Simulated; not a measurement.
# What other settings do to the phonons of KVSe3 (model cell, started as cubic perovskite with V in the octahedra)

Wanted: the effect of changed and faulty phonon settings on KVSe3 (model cell, started as cubic perovskite with V in the octahedra).

Method: DFT PBEsol, scalar-relativistic, plane waves, PAW; PAW set soft_1.

Most raw output is cut from this account.

The structure was built from a prototype and need not be the compound's stable phase.

**1. The starting structure**

Symmetry: Pm-3m, No. 221, cubic system. Conventional cell: a = 4.859 Å, b = 4.859 Å, c = 4.859 Å, α = 90.00°, β = 90.00°, γ = 90.00°. K has 12 Se at 3.44 Å nearest. V has 6 Se at 2.43 Å nearest. Nearest to Se lie 2 V at 2.43 Å and 4 K at 3.44 Å. Farther neighbours and most contacts between anions are not listed.

**2. Modes at Γ**

The cell comes from relaxations at this level that are not shown. The zone centre comes first: it holds the modes that light can see, as far as symmetry allows. No field response is asked, since the mesh shows no gap.

Input file input.yaml:

```yaml
crystal:
  lattice:
    - [4.8592117424, 0.0, 0.0]
    - [0.0, 4.8592117424, 0.0]
    - [0.0, 0.0, 4.8592117424]
  atoms:
    - { symbol: K, position: [0.0, 0.0, 0.0] }
    - { symbol: V, position: [0.5, 0.5, 0.5] }
    - { symbol: Se, position: [0.5, 0.5, 0.0] }
    - { symbol: Se, position: [0.5, 0.0, 0.5] }
    - { symbol: Se, position: [0.0, 0.5, 0.5] }
kpoints:
  mp_grid: { grid: [8, 8, 8] }
hamiltonian:
  xc: pbesol
  pseudopotentials: { kind: paw, paw: { folder: soft_1 }, xc_functional: pbe }
scf:
  occupations: { method: methfessel_paxton, width: 0.2 }
output:
  eigenvalues: true
phonons:
  method: dfpt
```

Command:

```console
$ dft run input.yaml --threads 8 --pin off --max-ram 16384MiB --backend cpu --events-out ev --progress --plain --runs-dir out
```

Elapsed: 45 s, on 8 threads of Arm Neoverse V2, shared host; peak memory 2.3 GiB.

Numbers from this step:

| Quantity | Value |
| --- | --- |
| volume per atom | 22.95 Å³ |
| gap on the k-mesh | 0 eV |
| sum-rule residual before enforcement | 4.50e-5 eV/Å² |
| point group | m-3m |
| highest optical mode at the zone centre (no LO-TO term) | 210.8 cm⁻¹ |
| lowest optical zone-centre mode | -105.7 cm⁻¹ |

Patterns of degenerate modes are one choice out of their space. Modes at Γ, with each element's share of the kinetic energy (negative means imaginary):

```tsv
mode	frequency (cm⁻¹)	symmetry	K %	V %	Se %
1	-105.7	T1u	1	71	28
2	-105.7	T1u	1	71	28
3	-105.7	T1u	1	71	28
4	0.0	acoustic	12	16	72
5	0.0	acoustic	12	16	72
6	0.0	acoustic	12	16	72
7	64.1	T2u	0	0	100
8	64.1	T2u	0	0	100
9	64.1	T2u	0	0	100
10	107.2	T1u	86	0	14
11	107.2	T1u	86	0	14
12	107.2	T1u	86	0	14
13	210.8	T1u	1	13	86
14	210.8	T1u	1	13	86
15	210.8	T1u	1	13	86
```

Displacements in mode 3 (-105.7 cm⁻¹), the largest set to 1:
```
K1   0.01 -0.02 -0.14
V2  -0.06  0.12  1.00
Se3  0.02 -0.04  0.12
Se4  0.02  0.01 -0.35
Se5 -0.01 -0.04 -0.35
```

Displacements in mode 11 (107.2 cm⁻¹), the largest set to 1:
```
K1   1.00  0.02 -0.06
V2  -0.02  0.00  0.00
Se3 -0.15  0.00  0.01
Se4 -0.15  0.00  0.01
Se5 -0.18  0.00  0.01
```

Before it was imposed, the acoustic sum rule was missed by 4.5e-5 eV/Å². Small misses are needed for a sound result but don't prove that mesh and cutoff are converged. The lowest optical mode is imaginary, 105.7i cm⁻¹, so the energy falls along it.

**3. Response at finite wavevector**

Stability and thermal properties need the whole zone. Linear response on a 2×2×2 q mesh gives force constants as far as a supercell of that size would.

input.yaml, as its differences from that of step 2:

```diff
@@ -22 +22,8 @@
   method: dfpt
+  qmesh: [2, 2, 2]
+  temperatures: { t_max: 1000, t_step: 50 }
+  qpath:
+    path:
+      - [[0.0, 0.0, 0.0], [0.0, 0.5, 0.0], [0.5, 0.5, 0.0], [0.0, 0.0, 0.0], [0.5, 0.5, 0.5], [0.0, 0.5, 0.0]]
+      - [[0.5, 0.5, 0.5], [0.5, 0.5, 0.0]]
+    npoints: 10
```

The job ended after 3.4 min (8 threads; peak memory 1.9 GiB; 26 min of CPU time).

This step gave:

| Quantity | Value |
| --- | --- |
| sum-rule residual before enforcement | 4.70e-5 eV/Å² |
| lowest frequency on the path | -105.6 cm⁻¹ |
| highest frequency on the path or at a solved wavevector | 256.4 cm⁻¹ |
| lowest mode on the q mesh (acoustic modes at Γ apart) | -105.7 cm⁻¹ |

Frequencies (cm⁻¹) solved at each irreducible wavevector; negative means imaginary. Frequencies by wavevector, by row:

```tsv
q in reciprocal lattice units	star	mode 1	mode 2	mode 3	mode 4	mode 13	mode 14	mode 15
0 0 0	1	-105.7	-105.7	-105.7	0	210.8	210.8	210.8
0 0 -0.5	3	-100.3	-100.3	47.8	47.8	201.7	201.7	211.5
0 -0.5 -0.5	3	-99.2	40.3	62	62	148.1	190.8	234.7
-0.5 -0.5 -0.5	1	-80.5	-80.5	40.4	40.4	146.7	146.7	256.4
```

Symmetry leaves 4 wavevectors to solve. The lowest mode among them, the acoustic zeros apart, lies at Γ and is imaginary, 105.7i cm⁻¹, so the energy falls along it.

**4. Test: three SCF iterations**

The change under test: three SCF iterations. The ground state may not be reached. Against the base run the input also has no q mesh.

input.yaml, the sections that differ from step 3:

```yaml
scf:
  occupations: { method: methfessel_paxton, width: 0.2 }
  max_iter: 3
phonons:
  method: dfpt
# crystal, kpoints, hamiltonian, output: as in step 3
```

Elapsed: 4.6 s, on 8 threads; peak memory 0.79 GiB.

The fault put into the input: too few SCF iterations.

**5. Test: response accuracy low**

The change under test: response accuracy low. The key sets when the response loops end.

input.yaml, as its differences from that of step 4:

```diff
@@ -18,3 +18,2 @@
   occupations: { method: methfessel_paxton, width: 0.2 }
-  max_iter: 3
 output:
@@ -23 +22,9 @@
   method: dfpt
+  qmesh: [2, 2, 2]
+  temperatures: { t_max: 1000, t_step: 50 }
+  qpath:
+    path:
+      - [[0.0, 0.0, 0.0], [0.0, 0.5, 0.0], [0.5, 0.5, 0.0], [0.0, 0.0, 0.0], [0.5, 0.5, 0.5], [0.0, 0.5, 0.0]]
+      - [[0.5, 0.5, 0.5], [0.5, 0.5, 0.0]]
+    npoints: 10
+  response_accuracy: low
```

Elapsed: 3 min, on 8 threads; peak memory 1.9 GiB.

This step gave:

| Quantity | Value |
| --- | --- |
| sum-rule residual before enforcement | 1.77e-4 eV/Å² |

Frequencies (cm⁻¹) solved at each irreducible wavevector; negative means imaginary. Frequencies by wavevector, by row:

```tsv
q in reciprocal lattice units	star	mode 1	mode 2	mode 3	mode 4	mode 13	mode 14	mode 15
0 0 0	1	-105.7	-105.7	-105.7	0	210.8	210.8	210.8
0 0 -0.5	3	-100.3	-100.3	47.8	47.8	201.7	201.7	211.5
0 -0.5 -0.5	3	-99.2	40.3	62	62	148.1	190.8	234.8
-0.5 -0.5 -0.5	1	-80.5	-80.5	40.4	40.4	146.7	146.7	256.4
```

Patterns of degenerate modes are one choice out of their space. Modes at Γ, with each element's share of the kinetic energy (negative means imaginary):

(Unchanged from step 2.)

With response accuracy low the modes on the same q mesh, paired by rank, move by less than 0.1 cm⁻¹.

**6. Outcome**

| Quantity | Value |
| --- | --- |
| highest optical mode at the zone centre (no LO-TO term), base | 211 cm⁻¹ |
| lowest optical zone-centre mode, base | -106 cm⁻¹ |
| highest optical mode at the zone centre (no LO-TO term), response accuracy low | 211 cm⁻¹ |
| lowest optical zone-centre mode, response accuracy low | -106 cm⁻¹ |

In words: With three SCF iterations the run did not converge: too few SCF iterations. With response accuracy low the modes on the same q mesh, paired by rank, move by less than 0.1 cm⁻¹. The base run itself has imaginary modes: it ran to its end, but the structure is not a minimum. With no gap, or one that is small against the smearing, the frequencies hang on the k mesh and the smearing, most of all near Kohn anomalies. The phonon runs are without spin polarisation, although V often carries a moment. The PAW files were made for PBE and serve the other functionals too. A phonon run warned that its eigensolver left some bands unconverged in a pass. The starting cell was built on a prototype and not taken from a measurement, so the phase need not exist. These are harmonic frequencies at zero temperature: anharmonic shifts, linewidths and thermal expansion are left out.

[Logs are printed without paths, hosts, clocks, repeated set-up lines and the standing remarks that a program may print on its own settings, such as how far it seeks lower states.]

[Hosts, paths, dates, database ids (printed as entryN), source tags and the programs' standing remarks are cut or masked in the printed files.]
